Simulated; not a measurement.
## GePt (model cell, started as wurtzite): phonon inputs changed

Aim: a phonon run on GePt (model cell, started as wurtzite) at the usual settings, then tests of other inputs against it.

Calculated with an electronic-structure code; DFT PBE, scalar-relativistic, plane waves, PAW.

Report form: the programs' logs are mostly left out.

The structure was built from a prototype and need not be the compound's stable phase.

## Step 1: Set-up

The structure is hexagonal, space group P6_3mc (No. 186). Conventional cell: a = 3.928 Å, b = 3.928 Å, c = 6.681 Å, α = 90.00°, β = 90.00°, γ = 120.00°. Nearest to Pt lie 4 Ge at 2.43 to 2.45 Å. Nearest to Ge lie 4 Pt at 2.43 to 2.45 Å. Farther neighbours are not listed.

## Step 2: Zone-centre response

The cell comes from relaxations at this level that are not shown. The zone centre comes first: it holds the modes that light can see, as far as symmetry allows. No field response is asked, since the mesh shows no gap.

input.yaml

```yaml
crystal:
  lattice:
    - [3.9283139825, 2.8143e-06, 0.0]
    - [-1.9641594285, 3.4020182958, 0.0]
    - [0.0, 0.0, 6.680801802]
  atoms:
    - { symbol: Pt, position: [0.3333333333, 0.6666666667, 0.0037945852] }
    - { symbol: Pt, position: [0.6666666667, 0.3333333333, 0.5037945852] }
    - { symbol: Ge, position: [0.3333333333, 0.6666666667, 0.3712054148] }
    - { symbol: Ge, position: [0.6666666667, 0.3333333333, 0.8712054148] }
kpoints:
  mp_grid: { grid: [12, 12, 6] }
hamiltonian:
  xc: pbe
scf:
  occupations: { method: methfessel_paxton, width: 0.2 }
output:
  eigenvalues: true
phonons:
  method: dfpt
```

Started as:

```console
dft run input.yaml --threads 4 --pin off --max-ram 7168MiB --backend cpu --events-out ev --progress --plain --runs-dir out
```

It took 2.2 min on 4 threads of Arm Neoverse V1, shared host; peak memory 2.5 GiB; 8.3 min of CPU time.

This step gave:

| Quantity | Value |
| --- | --- |
| volume per atom | 22.32 Å³ |
| gap on the k-mesh | 0 eV |
| sum-rule residual before enforcement | 9.56e-5 eV/Å² |
| point group | 6mm |
| highest optical mode at the zone centre (no LO-TO term) | 222.0 cm⁻¹ |
| lowest optical zone-centre mode | 11 cm⁻¹ |

Patterns of degenerate modes are one choice out of their space. Modes at Γ, with each element's share of the kinetic energy:

```csv
mode,frequency (cm⁻¹),symmetry,Pt %,Ge %
1,0.0,acoustic,73,27
2,0.0,acoustic,73,27
3,0.0,acoustic,73,27
4,11.0,E2,71,29
5,11.0,E2,71,29
6,113.3,B1,92,8
7,203.0,B1,8,92
8,209.8,E2,29,71
9,209.8,E2,29,71
10,216.0,E1,27,73
11,216.0,E1,27,73
12,222.0,A1,27,73
```

Displacements in mode 6 (113.3 cm⁻¹), the largest set to 1:
```
Pt1  0.00  0.00  1.00
Pt2  0.00  0.00 -1.00
Ge3  0.00  0.00  0.50
Ge4  0.00  0.00 -0.50
```

Displacements in mode 7 (203.0 cm⁻¹), the largest set to 1:
```
Pt1  0.00  0.00 -0.19
Pt2  0.00  0.00  0.19
Ge3  0.00  0.00  1.00
Ge4  0.00  0.00 -1.00
```

Before it was imposed, the acoustic sum rule was missed by 9.6e-5 eV/Å². Small misses are needed for a sound result but don't prove that mesh and cutoff are converged. The lowest optical mode is real, 11.0 cm⁻¹.

## Step 3: Response at finite wavevector

Stability and thermal properties need the whole zone. Linear response on a 2×2×2 q mesh gives force constants as far as a supercell of that size would.

Edit input.yaml of step 2 so:

```diff
@@ -20 +20,9 @@
   method: dfpt
+  qmesh: [2, 2, 2]
+  temperatures: { t_max: 1000, t_step: 50 }
+  qpath:
+    path:
+      - [[0.0, 0.0, 0.0], [0.5, 0.0, 0.0], [0.33333333, 0.33333333, 0.0], [0.0, 0.0, 0.0], [0.0, 0.0, 0.5], [0.5, 0.0, 0.5], [0.33333333, 0.33333333, 0.5], [0.0, 0.0, 0.5]]
+      - [[0.5, 0.0, 0.5], [0.5, 0.0, 0.0]]
+      - [[0.33333333, 0.33333333, 0.5], [0.33333333, 0.33333333, 0.0]]
+    npoints: 10
```

Wall time 13 min (4 threads); peak memory 3.4 GiB.

This step gave:

```
sum-rule residual before enforcement                    : 6.99e-5 eV/Å²
lowest frequency on the path                            : -26.47 cm⁻¹
highest frequency on the path or at a solved wavevector : 222.8 cm⁻¹
lowest optical zone-centre mode                         : 11.01 cm⁻¹
lowest mode on the q mesh (acoustic modes at Γ apart)   : -21.76 cm⁻¹
```

Frequencies (cm⁻¹) solved at each irreducible wavevector; negative means imaginary. Frequencies by wavevector, by row:

```csv
q in reciprocal lattice units,star,mode 1,mode 2,mode 3,mode 4,mode 10,mode 11,mode 12
0 0 0,1,0,0,0,11,216,216,222
0 0 -0.5,1,8.6,8.6,8.6,8.6,213.6,220.4,220.4
0 -0.5 0,3,-21.8,-19.9,15.2,17.9,211.2,212,215.3
0 -0.5 -0.5,3,-5.6,-5.6,11.9,11.9,207.1,213.1,213.1
```

Symmetry leaves 4 wavevectors to solve. The lowest mode among them, the acoustic zeros apart, lies at q = (0, -0.5, 0) and is imaginary, 21.8i cm⁻¹, so the energy falls along it. Between them the interpolated path dips to 26i cm⁻¹.

## Step 4: Test: SCF threshold 0.001 eV

The change under test: SCF threshold 0.001 eV. Left out, the threshold of a response run is 1e-10 eV or tighter, since second derivatives need a tighter ground state than energies do; the typed value is looser. Against the base run the input also has a cap on SCF iterations.

Edit input.yaml of step 3 so:

```diff
@@ -16,2 +16,4 @@
   occupations: { method: methfessel_paxton, width: 0.2 }
+  max_iter: 70
+  convergence: { dr2_threshold: 0.001 }
 output:
```

It took 9.3 min on 4 threads; peak memory 3.3 GiB.

The run was cut off at its time limit.

The program's message: “Warning: rende”

The fault put into the input: an SCF threshold too loose for phonons.

## Step 5: Test: Fermi-Dirac smearing 0.025 eV

The change under test: Fermi-Dirac smearing 0.025 eV. Smearing changes how the states near the Fermi level or the gap screen a displacement.

Edit input.yaml of step 4 so:

```diff
@@ -15,5 +15,3 @@
 scf:
-  occupations: { method: methfessel_paxton, width: 0.2 }
-  max_iter: 70
-  convergence: { dr2_threshold: 0.001 }
+  occupations: { method: fermi_dirac, width: 0.025 }
 output:
```

The job ended after 3.7 min (4 threads; peak memory 3.3 GiB).

The run was cut off at the time limit after its SCF cycle had converged; no result of it is taken.

The program's message: “Warning: rende”

## Step 6: Test: a typed displacement of 0.03 Å

The change under test: a typed displacement of 0.03 Å. A short step drowns in force noise and a long one picks up anharmonic terms. Against the base run the input also has finite displacements, to which this key belongs, in place of linear response, in the unit cell.

input.yaml, the sections that differ from step 5:

```yaml
scf:
  occupations: { method: methfessel_paxton, width: 0.2 }
phonons:
  method: fd
  supercell: [1, 1, 1]
  amplitude: 0.03
# crystal, kpoints, hamiltonian, output: as in step 5
```

Elapsed: 78 s, on 4 threads; peak memory 0.9 GiB; 5.1 min of CPU time.

This step gave:

```
sum-rule residual before enforcement : 0.01052 eV/Å²
lowest optical zone-centre mode      : 10.61 cm⁻¹
```

Patterns of degenerate modes are one choice out of their space. The modes at Γ (shares of kinetic energy by element, %):

```csv
mode,frequency (cm⁻¹),symmetry,Pt %,Ge %
1,0.0,acoustic,73,27
2,0.0,acoustic,73,27
3,0.0,acoustic,73,27
4,10.6,E2,71,29
5,10.6,E2,71,29
6,113.3,B1,92,8
7,203.1,B1,8,92
8,209.9,E2,29,71
9,209.9,E2,29,71
10,216.1,E1,27,73
11,216.1,E1,27,73
12,222.0,A1,27,73
```

With finite displacements and a typed displacement of 0.03 Å in place of linear response, the modes at Γ move by up to 0.4 cm⁻¹.

## Step 7: Outcome

```
highest optical mode at the zone centre (no LO-TO term), base                           : 222 cm⁻¹
lowest optical zone-centre mode, base                                                   : 11.0 cm⁻¹
highest optical mode at the zone centre (no LO-TO term), a typed displacement of 0.03 Å : 222 cm⁻¹
lowest optical zone-centre mode, a typed displacement of 0.03 Å                         : 10.6 cm⁻¹
```

What this shows: With SCF threshold 0.001 eV the run was stopped at its time limit after 559 s, which says nothing on the setting. With Fermi-Dirac smearing 0.025 eV the run was stopped at its time limit after 222 s, which says nothing on the setting. With finite displacements and a typed displacement of 0.03 Å in place of linear response, the modes at Γ move by up to 0.4 cm⁻¹. The base run itself has imaginary modes: it ran to its end, but the structure is not a minimum. The q mesh stands for a supercell only 7.9 Å across, so branches between the solved wavevectors are rough. With no gap, or one that is small against the smearing, the frequencies hang on the k mesh and the smearing, most of all near Kohn anomalies. An optical mode within 15 cm⁻¹ of zero is at the mercy of small errors in the force constants, and even its sign is uncertain. Spin-orbit coupling is left out, which can matter for the heavy elements here. A phonon run warned that its eigensolver left some bands unconverged in a pass. The starting cell was built on a prototype and not taken from a measurement, so the phase need not exist. These are harmonic frequencies at zero temperature: anharmonic shifts, linewidths and thermal expansion are left out.

[Logs are printed without paths, hosts, clocks, repeated set-up lines and the standing remarks that a program may print on its own settings, such as how far it seeks lower states.]

[Hosts, paths, dates, database ids (printed as entryN), source tags and the programs' standing remarks are cut or masked in the printed files.]
